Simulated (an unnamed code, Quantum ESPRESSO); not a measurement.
# Rh(100), 7 layers: vacuum level and surface dipole, part 3 of 5

Wanted: work functions and the surface dipole of Rh(100), 7 layers at several levels, with their cost.

Quantum ESPRESSO 7.5; plane-wave DFT, PBE, GBRV ultrasoft pseudopotentials; geometry and cross-check by the unnamed code with PAW datasets.

So far. Step 4 (Electrostatic potential): The vacuum is flat to 0.2 meV/Å, so its level is well defined. Inside the slab the curve depends on the local part of the pseudopotentials; only the vacuum level has a meaning of its own. Step 5 (Planar and running averages): Where the running mean is not flat inside, average.x's window, rounded to the grid, doesn't match the spacings there.

### 6. Valence density

plot_num = 0 writes the valence density.

rho.in reads:

```
&inputpp
  prefix = 'scf'
  outdir = './out'
  filplot = 'rho.dat'
  plot_num = 0
/
```

Command:

```
$ OMP_NUM_THREADS=1 mpirun -n 4 pp.x -in rho.in > rho.out
```

Log:

```text
[banner, memory and clock lines left out]
Program POST-PROC v.7.5 starts

          URL

     ./out/scf.save/

     IMPORTANT: XC functional enforced from input :
     Exchange-correlation= PBE
                           (   1   4   3   4   0   0   0)
     Any further DFT definition will be discarded
     Please, verify this is what you really want

     negative rho (up, down):  4.114E-01 0.000E+00

     Calling punch_plot, plot_num =   0
     Writing data to file  rho.dat
     Message from routine chdens:
     namelist plot not found or invalid, exiting
```

Read from the output:

| Quantity | Value |
| --- | --- |
| electrons by integration | 105.0 e |

The valence density, planar mean oscillates, so the rows of the table below give means over windows of 1 Å about each position, cut where the curve ends. Its maxima inside the range that stand out by 2 % of the span (Å: e/Å³): 8.2: 1.67, 9.7: 1.68, 12.0: 1.68, 13.8: 1.67, 15.4: 1.68, 17.7: 1.68, 19.2: 1.67. Its minima: 8.9: 0.462, 10.8: 0.403, 12.8: 0.430, 14.6: 0.430, 16.6: 0.403, 18.5: 0.462.

Mean over planes. Table of valence density, planar mean by z; means over each step:

```csv
z (Å),"valence density, planar mean (e/Å³)"
4,7.8e-5
5,0.00103
6,0.0140
7,0.277
8,1.50
9,0.743
10,1.46
11,0.710
12,1.41
13,0.829
14,1.30
15,0.940
16,1.18
17,1.00
18,1.12
19,1.20
20,0.823
21,0.0420
22,0.00292
23,2.2e-4
24,1.7e-5
```

Valence density in the ca plane at fractional y = 0.000, with atoms of Rh within 0.2 Å of it. It is the smooth field of the valence electrons, not physical close to the nuclei.

Values in e/Å³, 5 rows by 16 columns, each cell a mean:
```
2.7 0.2 0.8 5.6 1.4 0.2 1.6 5.6 0.7 0.2 2.9 4.7 0.2 0.0 0.0 0.0
0.6 0.3 0.3 1.1 0.4 0.3 0.4 1.1 0.3 0.3 0.6 1.0 0.1 0.0 0.0 0.0
0.3 0.3 0.3 0.4 0.3 0.3 0.3 0.4 0.3 0.3 0.3 0.4 0.1 0.0 0.0 0.0
1.1 0.3 0.4 2.7 0.7 0.3 0.7 2.7 0.4 0.3 1.3 2.3 0.1 0.0 0.0 0.0
3.5 0.2 1.0 4.8 2.0 0.2 2.2 4.7 0.9 0.2 3.5 3.9 0.3 0.0 0.0 0.0
```
Columns run along c (16.0 Å, from fractional 0.31 to 0.89 of the cell), rows up along a (2.7 Å). Atoms in or near the plane, at fractional coordinates: Rh at (0.43, 0.00), Rh at (0.57, 0.00), Rh at (0.71, 0.00).

The density integrates to 105.000 electrons, as the 105 of the input ask.

### 7. Projections on atomic orbitals

Projections on atomic orbitals tell which layers and orbitals hold the states near the zero of energy.

pdos.in reads:

```
&projwfc
  prefix = 'scf'
  outdir = './out'
  filpdos = 'pdos'
  Emin = -0.199
  Emax = 11.8
  DeltaE = 0.1
  ngauss = 0
  degauss = 0.01
/
```

Command:

```
$ OMP_NUM_THREADS=1 mpirun -n 4 projwfc.x -in pdos.in > pdos.out
```

Log:

```text
[banner, memory and clock lines left out]
Program PROJWFC v.7.5 starts

          URL

     ./out/scf.save/

     IMPORTANT: XC functional enforced from input :
     Exchange-correlation= PBE
                           (   1   4   3   4   0   0   0)
     Any further DFT definition will be discarded
     Please, verify this is what you really want

     negative rho (up, down):  4.114E-01 0.000E+00

     Gaussian broadening (read from input): ngauss,degauss=   0    0.010000

     Calling projwave ....
     one sub-group per band group will be used

     linear algebra parallelized on   4 procs

  Problem Sizes
  natomwfc =           84
  nx       =           42
  nbnd     =           64
  nkstot   =           21
  npwx     =         1540
  nkb      =          161

     Atomic states used for projection
     (read from pseudopotential files):

     state #   1: atom   1 (Rh ), wfc  1 (l=1 m= 1)
     state #   2: atom   1 (Rh ), wfc  1 (l=1 m= 2)
     state #   3: atom   1 (Rh ), wfc  1 (l=1 m= 3)
     state #   4: atom   1 (Rh ), wfc  2 (l=2 m= 1)
     state #   5: atom   1 (Rh ), wfc  2 (l=2 m= 2)
     state #   6: atom   1 (Rh ), wfc  2 (l=2 m= 3)
     state #   7: atom   1 (Rh ), wfc  2 (l=2 m= 4)
     state #   8: atom   1 (Rh ), wfc  2 (l=2 m= 5)
     state #   9: atom   1 (Rh ), wfc  3 (l=0 m= 1)
     state #  10: atom   1 (Rh ), wfc  4 (l=1 m= 1)
     state #  11: atom   1 (Rh ), wfc  4 (l=1 m= 2)
     state #  12: atom   1 (Rh ), wfc  4 (l=1 m= 3)
     state #  13: atom   2 (Rh ), wfc  1 (l=1 m= 1)
     state #  14: atom   2 (Rh ), wfc  1 (l=1 m= 2)
     state #  15: atom   2 (Rh ), wfc  1 (l=1 m= 3)
     state #  16: atom   2 (Rh ), wfc  2 (l=2 m= 1)
     state #  17: atom   2 (Rh ), wfc  2 (l=2 m= 2)
     state #  18: atom   2 (Rh ), wfc  2 (l=2 m= 3)
     state #  19: atom   2 (Rh ), wfc  2 (l=2 m= 4)
     state #  20: atom   2 (Rh ), wfc  2 (l=2 m= 5)
     state #  21: atom   2 (Rh ), wfc  3 (l=0 m= 1)
     state #  22: atom   2 (Rh ), wfc  4 (l=1 m= 1)
     state #  23: atom   2 (Rh ), wfc  4 (l=1 m= 2)
     state #  24: atom   2 (Rh ), wfc  4 (l=1 m= 3)
     state #  25: atom   3 (Rh ), wfc  1 (l=1 m= 1)
     state #  26: atom   3 (Rh ), wfc  1 (l=1 m= 2)
     state #  27: atom   3 (Rh ), wfc  1 (l=1 m= 3)
     state #  28: atom   3 (Rh ), wfc  2 (l=2 m= 1)
     state #  29: atom   3 (Rh ), wfc  2 (l=2 m= 2)
     state #  30: atom   3 (Rh ), wfc  2 (l=2 m= 3)
     state #  31: atom   3 (Rh ), wfc  2 (l=2 m= 4)
     state #  32: atom   3 (Rh ), wfc  2 (l=2 m= 5)
     state #  33: atom   3 (Rh ), wfc  3 (l=0 m= 1)
     state #  34: atom   3 (Rh ), wfc  4 (l=1 m= 1)
     state #  35: atom   3 (Rh ), wfc  4 (l=1 m= 2)
     state #  36: atom   3 (Rh ), wfc  4 (l=1 m= 3)
     state #  37: atom   4 (Rh ), wfc  1 (l=1 m= 1)
     state #  38: atom   4 (Rh ), wfc  1 (l=1 m= 2)
     state #  39: atom   4 (Rh ), wfc  1 (l=1 m= 3)
     state #  40: atom   4 (Rh ), wfc  2 (l=2 m= 1)
     state #  41: atom   4 (Rh ), wfc  2 (l=2 m= 2)
     state #  42: atom   4 (Rh ), wfc  2 (l=2 m= 3)
     state #  43: atom   4 (Rh ), wfc  2 (l=2 m= 4)
     state #  44: atom   4 (Rh ), wfc  2 (l=2 m= 5)
     state #  45: atom   4 (Rh ), wfc  3 (l=0 m= 1)
     state #  46: atom   4 (Rh ), wfc  4 (l=1 m= 1)
     state #  47: atom   4 (Rh ), wfc  4 (l=1 m= 2)
     state #  48: atom   4 (Rh ), wfc  4 (l=1 m= 3)
     state #  49: atom   5 (Rh ), wfc  1 (l=1 m= 1)
     state #  50: atom   5 (Rh ), wfc  1 (l=1 m= 2)
     state #  51: atom   5 (Rh ), wfc  1 (l=1 m= 3)
     state #  52: atom   5 (Rh ), wfc  2 (l=2 m= 1)
     state #  53: atom   5 (Rh ), wfc  2 (l=2 m= 2)
     state #  54: atom   5 (Rh ), wfc  2 (l=2 m= 3)
     state #  55: atom   5 (Rh ), wfc  2 (l=2 m= 4)
     state #  56: atom   5 (Rh ), wfc  2 (l=2 m= 5)
     state #  57: atom   5 (Rh ), wfc  3 (l=0 m= 1)
     state #  58: atom   5 (Rh ), wfc  4 (l=1 m= 1)
     state #  59: atom   5 (Rh ), wfc  4 (l=1 m= 2)
     state #  60: atom   5 (Rh ), wfc  4 (l=1 m= 3)
     state #  61: atom   6 (Rh ), wfc  1 (l=1 m= 1)
     state #  62: atom   6 (Rh ), wfc  1 (l=1 m= 2)
     state #  63: atom   6 (Rh ), wfc  1 (l=1 m= 3)
     state #  64: atom   6 (Rh ), wfc  2 (l=2 m= 1)
     state #  65: atom   6 (Rh ), wfc  2 (l=2 m= 2)
     state #  66: atom   6 (Rh ), wfc  2 (l=2 m= 3)
     state #  67: atom   6 (Rh ), wfc  2 (l=2 m= 4)
     state #  68: atom   6 (Rh ), wfc  2 (l=2 m= 5)
     state #  69: atom   6 (Rh ), wfc  3 (l=0 m= 1)
     state #  70: atom   6 (Rh ), wfc  4 (l=1 m= 1)
     state #  71: atom   6 (Rh ), wfc  4 (l=1 m= 2)
     state #  72: atom   6 (Rh ), wfc  4 (l=1 m= 3)
     state #  73: atom   7 (Rh ), wfc  1 (l=1 m= 1)
     state #  74: atom   7 (Rh ), wfc  1 (l=1 m= 2)
     state #  75: atom   7 (Rh ), wfc  1 (l=1 m= 3)
     state #  76: atom   7 (Rh ), wfc  2 (l=2 m= 1)
     state #  77: atom   7 (Rh ), wfc  2 (l=2 m= 2)
     state #  78: atom   7 (Rh ), wfc  2 (l=2 m= 3)
     state #  79: atom   7 (Rh ), wfc  2 (l=2 m= 4)
     state #  80: atom   7 (Rh ), wfc  2 (l=2 m= 5)
     state #  81: atom   7 (Rh ), wfc  3 (l=0 m= 1)
     state #  82: atom   7 (Rh ), wfc  4 (l=1 m= 1)
     state #  83: atom   7 (Rh ), wfc  4 (l=1 m= 2)
     state #  84: atom   7 (Rh ), wfc  4 (l=1 m= 3)

[... projections of each state ...]
Lowdin Charges:

     Atom #   1: total charge =  14.9573, s =  0.3304,
     Atom #   1: total charge =  14.9573, p =  6.7261, pz=  2.1721, px=  2.2770, py=  2.2770,
     Atom #   1: total charge =  14.9573, d =  7.9008, dz2=  1.6889, dxz=  1.5698, dyz=  1.5698, dx2-y2=  1.5093, dxy=  1.5629,
     Atom #   2: total charge =  15.0146, s =  0.2907,
     Atom #   2: total charge =  15.0146, p =  6.9520, pz=  2.3321, px=  2.3100, py=  2.3100,
     Atom #   2: total charge =  15.0146, d =  7.7719, dz2=  1.6806, dxz=  1.4702, dyz=  1.4702, dx2-y2=  1.5316, dxy=  1.6193,
     Atom #   3: total charge =  14.9873, s =  0.2838,
     Atom #   3: total charge =  14.9873, p =  6.9147, pz=  2.3065, px=  2.3041, py=  2.3041,
     Atom #   3: total charge =  14.9873, d =  7.7888, dz2=  1.6452, dxz=  1.4980, dyz=  1.4980, dx2-y2=  1.4844, dxy=  1.6632,
     Atom #   4: total charge =  14.9890, s =  0.2831,
     Atom #   4: total charge =  14.9890, p =  6.9182, pz=  2.3034, px=  2.3074, py=  2.3074,
     Atom #   4: total charge =  14.9890, d =  7.7877, dz2=  1.6434, dxz=  1.5056, dyz=  1.5056, dx2-y2=  1.4809, dxy=  1.6521,
     Atom #   5: total charge =  14.9873, s =  0.2838,
     Atom #   5: total charge =  14.9873, p =  6.9147, pz=  2.3065, px=  2.3041, py=  2.3041,
     Atom #   5: total charge =  14.9873, d =  7.7888, dz2=  1.6452, dxz=  1.4980, dyz=  1.4980, dx2-y2=  1.4844, dxy=  1.6632,
     Atom #   6: total charge =  15.0146, s =  0.2907,
     Atom #   6: total charge =  15.0146, p =  6.9520, pz=  2.3321, px=  2.3100, py=  2.3100,
     Atom #   6: total charge =  15.0146, d =  7.7719, dz2=  1.6806, dxz=  1.4702, dyz=  1.4702, dx2-y2=  1.5316, dxy=  1.6193,
     Atom #   7: total charge =  14.9573, s =  0.3304,
     Atom #   7: total charge =  14.9573, p =  6.7261, pz=  2.1721, px=  2.2770, py=  2.2770,
     Atom #   7: total charge =  14.9573, d =  7.9008, dz2=  1.6889, dxz=  1.5698, dyz=  1.5698, dx2-y2=  1.5093, dxy=  1.5629,
     Spilling Parameter:   0.0009
```

This step gave:

| Item | Value |
| --- | --- |
| spilling of the projection | 9.00e-4 |

Projected DOS an atom over height of the atomic layer and energy from the Fermi level. Columns are the atomic layers from the bottom up.

Ten even steps from '_' (0.00 states/eV) to '@' (2.27 states/eV), each cell a mean:
```
++++++==++++++
%%%%%%%%%%%%%%
%%++==++==++%%
@@**++==++**@@
@@++******++@@
%%++##**##++%%
%%==++++++==%%
@@++++++++++@@
%%%%%%%%%%%%%%
**##@@%%@@##**
==++******++==
++****++****++
++##==++==##++
**%%==**==%%**
==@@##**##@@==
::##%%%%%%##::
__--++**++--__
______..______
______________
______________
______________
______________
```
Columns: height of the atomic layer (Å) from 8.00 to 19.4; rows upwards: energy from the Fermi level (eV) from -8.00 to 0.900.

The atomic orbitals miss 0.1 % of the occupied states; for empty states the projections can miss much more.

### 8. Self-consistent run: open boundaries by the effective screening medium

Open boundaries by another road: assume_isolated = 'esm' with bc1, the slab centred on z = 0.

esm.in reads:

```
&control
  prefix = 'esm'
  outdir = './out'
  pseudo_dir = './pseudo'
  calculation = 'scf'
  tprnfor = .true.
/
&system
  ibrav = 0
  nat = 7
  ntyp = 1
  ecutwfc = 40
  ecutrho = 200
  occupations = 'smearing'
  smearing = 'mv'
  degauss = 0.02
  assume_isolated = 'esm'
  esm_bc = 'bc1'
/
&electrons
  conv_thr = 1e-07
  mixing_beta = 0.4
  electron_maxstep = 120
  mixing_mode = 'local-TF'
/
ATOMIC_SPECIES
  Rh  102.9055  rh_pbe_v1.4.uspp.F.UPF
CELL_PARAMETERS angstrom
  2.68700576850000 0.00000000000000 0.00000000000000
  0.00000000000000 2.68700576850000 0.00000000000000
  0.00000000000000 0.00000000000000 27.40000000000000
ATOMIC_POSITIONS crystal
  Rh  -0.000000000000 0.000000000000 -0.207865672499
  Rh  0.500000000000 0.500000000000 -0.140184713012
  Rh  0.000000000000 0.000000000000 -0.069343055808
  Rh  0.500000000000 0.500000000000 0.000000009892
  Rh  0.000000000000 0.000000000000 0.069343075592
  Rh  0.500000000000 0.500000000000 0.140184723034
  Rh  -0.000000000000 0.000000000000 0.207865672499
K_POINTS automatic
  10 10 1 0 0 0
```

Command:

```
$ OMP_NUM_THREADS=1 mpirun -n 4 pw.x -nk 4 -in esm.in > esm.out
```

Log:

```text
[banner, memory and clock lines left out]
Program PWSCF v.7.5 starts
[citation notice left out]

[...]
Message from routine setup:
[...]
bravais-lattice index     =            0
     lattice parameter (alat)  =       5.0777  a.u.
     unit-cell volume          =    1335.0095 (a.u.)^3
     number of atoms/cell      =            7
     number of atomic types    =            1
     number of electrons       =       105.00
     number of Kohn-Sham states=           64
     kinetic-energy cutoff     =      40.0000  Ry
     charge density cutoff     =     200.0000  Ry
     scf convergence threshold =      1.0E-07
     mixing beta               =       0.4000
     number of iterations used =            8  local-TF  mixing
     Exchange-correlation=  SLA  PW   PBX  PBC
                           (   1   4   3   4   0   0   0)

     Effective Screening Medium Method
     Boundary Conditions: Vacuum-Slab-Vacuum
     total charge in unit cell        =   0.0000
     grid points for fit at edges     =        4

[...]
PseudoPot. # 1 for Rh read from file:
     ./pseudo/rh_pbe_v1.4.uspp.F.UPF
     Pseudo is Ultrasoft + core correction, Zval = 15.0
     Generated by new atomic code, or converted to UPF format
     Using radial grid of  969 points,  7 beta functions with:
                l(1) =   0
                l(2) =   0
                l(3) =   1
                l(4) =   1
                l(5) =   2
                l(6) =   2
                l(7) =   2
     Q(r) pseudized with  8 coefficients,  rinner =    1.200   1.200   1.200
                                                       1.200   1.200

     atomic species   valence    mass     pseudopotential
     Rh               15.00   102.90550     Rh( 1.00)

     16 Sym. Ops., with inversion, found

[...]
number of k points=    21  Marzari-Vanderbilt smearing, width (Ry)=  0.0200
[...]
Dense  grid:    63901 G-vectors     FFT dimensions: (  24,  24, 240)

     Smooth grid:    45685 G-vectors     FFT dimensions: (  24,  24, 216)

     Initial potential from superposition of free atoms

     starting charge     101.4993, renormalised to     105.0000

     negative rho (up, down):  3.997E-01 0.000E+00
     Starting wfcs are   84 randomized atomic wfcs

     Self-consistent Calculation

     iteration #  1     ecut=    40.00 Ry     beta= 0.40
     Davidson diagonalization with overlap
     ethr =  1.00E-02,  avg # of iterations =  2.0

     negative rho (up, down):  4.048E-01 0.000E+00

     total energy              =   -1198.23492742 Ry
     estimated scf accuracy    <       4.18695957 Ry

     iteration #  2     ecut=    40.00 Ry     beta= 0.40
[...]
negative rho (up, down):  4.136E-01 0.000E+00

[...]
total energy              =   -1198.14408799 Ry
     estimated scf accuracy    <       1.23846672 Ry

     iteration #  3     ecut=    40.00 Ry     beta= 0.40
[...]
negative rho (up, down):  4.262E-01 0.000E+00

[...]
total energy              =   -1197.93929578 Ry
     estimated scf accuracy    <       0.58083364 Ry

     iteration #  4     ecut=    40.00 Ry     beta= 0.40
[...]
negative rho (up, down):  4.265E-01 0.000E+00

[...]
total energy              =   -1198.17976287 Ry
     estimated scf accuracy    <       0.18154574 Ry

     iteration #  5     ecut=    40.00 Ry     beta= 0.40
[...]
c_bands:  1 eigenvalues not converged
[...]
negative rho (up, down):  4.271E-01 0.000E+00

[...]
total energy              =   -1198.21651825 Ry
     estimated scf accuracy    <       0.01919575 Ry

     iteration #  6     ecut=    40.00 Ry     beta= 0.40
[...]
c_bands:  1 eigenvalues not converged
     c_bands:  2 eigenvalues not converged
     c_bands:  2 eigenvalues not converged
     c_bands:  1 eigenvalues not converged
[...]
negative rho (up, down):  4.289E-01 0.000E+00

[...]
total energy              =   -1198.24032490 Ry
     estimated scf accuracy    <       0.01344028 Ry

[...]
iteration # 18     ecut=    40.00 Ry     beta= 0.40
[...]
negative rho (up, down):  4.113E-01 0.000E+00

[...]
total energy              =   -1198.24842080 Ry
     estimated scf accuracy    <       0.00002605 Ry

     iteration # 19     ecut=    40.00 Ry     beta= 0.40
[...]
negative rho (up, down):  4.114E-01 0.000E+00

[...]
total energy              =   -1198.24836462 Ry
     estimated scf accuracy    <       0.00001026 Ry

     iteration # 20     ecut=    40.00 Ry     beta= 0.40
[...]
negative rho (up, down):  4.114E-01 0.000E+00

[...]
total energy              =   -1198.24830362 Ry
     estimated scf accuracy    <       0.00000080 Ry

     iteration # 21     ecut=    40.00 Ry     beta= 0.40
[...]
negative rho (up, down):  4.114E-01 0.000E+00

[...]
End of self-consistent calculation

          k = 0.0000 0.0000 0.0000 (  5665 PWs)   bands (ev):

   -52.1072 -51.9922 -51.8583 -51.7152 -51.7152 -51.6787 -51.6588 -51.6588
   -51.6200 -51.6200 -51.5363 -51.5363 -51.5263 -51.4865 -51.4865 -51.0542
   -51.0538 -51.0453 -51.0453 -51.0452 -51.0452 -12.7817 -12.0698 -11.2436
   -11.1773 -10.8936 -10.8680 -10.5617 -10.2850 -10.2409 -10.1526  -9.5259
    -8.8739  -8.4147  -8.2177  -7.9894  -7.9894  -7.5763  -7.5763  -7.0110
    -7.0110  -6.9363  -6.7623  -6.3517  -6.2052  -6.1899  -6.1899  -6.0117
    -5.9702  -5.7613  -5.5244  -5.2933  -5.2933  -5.1464  -4.7804  -4.5985
    -4.5985  -4.5529  -4.5007  -4.4616  -4.2099  -4.2099  -3.1815  -2.2824

          k = 0.0000 0.1000 0.0000 (  5677 PWs)   bands (ev):

   -52.0923 -51.9919 -51.8749 -51.7424 -51.7334 -51.7067 -51.6852 -51.6525
   -51.6161 -51.6127 -51.5943 -51.5353 -51.5222 -51.5080 -51.4883 -51.0814
   -51.0814 -51.0496 -51.0494 -51.0432 -51.0431 -12.5242 -11.8401 -11.0643
   -10.9904 -10.7075 -10.7011 -10.3776 -10.1553 -10.0767  -9.9417  -9.3847
    -8.7949  -8.3878  -8.0912  -8.0102  -7.9171  -7.6869  -7.5860  -7.5673
    -7.1403  -7.0969  -6.5107  -6.4730  -6.4531  -6.3418  -6.1285  -6.0680
    -5.9183  -5.9090  -5.6349  -5.5550  -5.4853  -5.1157  -5.0918  -4.9359
    -4.9057  -4.6402  -4.6324  -4.3822  -4.2070  -3.6031  -2.2693  -1.2175

[...]
the Fermi energy is    -5.0761 ev

!    total energy              =   -1198.24830134 Ry
     estimated scf accuracy    <       0.00000009 Ry
     smearing contrib. (-TS)   =       0.00116582 Ry
     internal energy E=F+TS    =   -1198.24946716 Ry

     The total energy is F=E-TS. E is the sum of the following terms:
     one-electron contribution =   44710.98739114 Ry
     hartree contribution      =  -22361.51588640 Ry
     xc contribution           =    -209.49659721 Ry
     ewald contribution        =  -23338.22437469 Ry

     convergence has been achieved in  21 iterations

     negative rho (up, down):  4.114E-01 0.000E+00

     Forces acting on atoms (cartesian axes, Ry/au):

     atom    1 type  1   force =     0.00000000    0.00000000    0.00105278
     atom    2 type  1   force =     0.00000000    0.00000000   -0.00100326
     atom    3 type  1   force =     0.00000000    0.00000000   -0.01260608
     atom    4 type  1   force =     0.00000000    0.00000000    0.00000000
     atom    5 type  1   force =     0.00000000    0.00000000    0.01260608
     atom    6 type  1   force =     0.00000000    0.00000000    0.00100326
     atom    7 type  1   force =     0.00000000    0.00000000   -0.00105278

     Total force =     0.017946     Total SCF correction =     0.001044

[...]
```

Read from the output:

| Property | Result |
| --- | --- |
| free energy | -16302.9987 eV |
| Fermi energy | -5.076 eV |
| vacuum line at the lower end of the cell, over the Fermi level | 5.076 eV |
| vacuum line at the upper end of the cell, over the Fermi level | 5.076 eV |

The potential energy, planar mean oscillates, so the rows of the table below give means over windows of 1.94 Å about each position, cut where the curve ends. Its maxima inside the range that stand out by 2 % of the span (Å: eV): -4.8: -3.71, -2.9: -2.79, -0.9: -3.43, 0.9: -3.43, 2.9: -2.79, 4.8: -3.71. Its minima: -5.7: -15.7, -3.9: -15.9, -1.9: -15.9, 0.0: -16.1, 1.9: -15.9, 3.9: -15.9, 5.7: -15.7.

Electrostatic potential energy of an electron; zero at the Fermi level. The potential energy, planar mean by z; means over each step:

z (Å), potential energy, planar mean (eV) and a bar from the least value:
```
   -12.73        5.1 ##############################
   -10.79        5.1 ##############################
    -8.85        5.0 ##############################
    -6.91        0.0 ####################
    -4.97      -10.2 
    -3.03       -9.7 #
    -1.09      -10.1 
     0.85      -10.1 
     2.79       -9.7 #
     4.73      -10.3 
     6.67       -2.5 ###############
     8.61        5.0 ##############################
    10.55        5.1 ##############################
    12.49        5.1 ##############################
```

The vacuum levels are read from the outermost 0.7 Å of the cell on either side.

The run needed 21 iterations to bring the estimated error under 1e-07 Ry; the largest force on any atom, held or free, is 0.32 eV/Å.

The upper level is 5.076 eV against 5.081 eV from the periodic run.

(Continued in part 4 of 5.)

[Logs are printed without paths, hosts, clocks, repeated set-up lines and the standing remarks that a program may print on its own settings, such as how far it seeks lower states.]

[Hosts, paths, dates, database ids (printed as entryN), source tags and the programs' standing remarks are cut or masked in the printed files.]

[Maps of the electrostatic potential energy from the unnamed code leave out the sawtooth potential of an applied field or a dipole correction, so their vacuum need not be flat; planar profiles and work functions include it.]
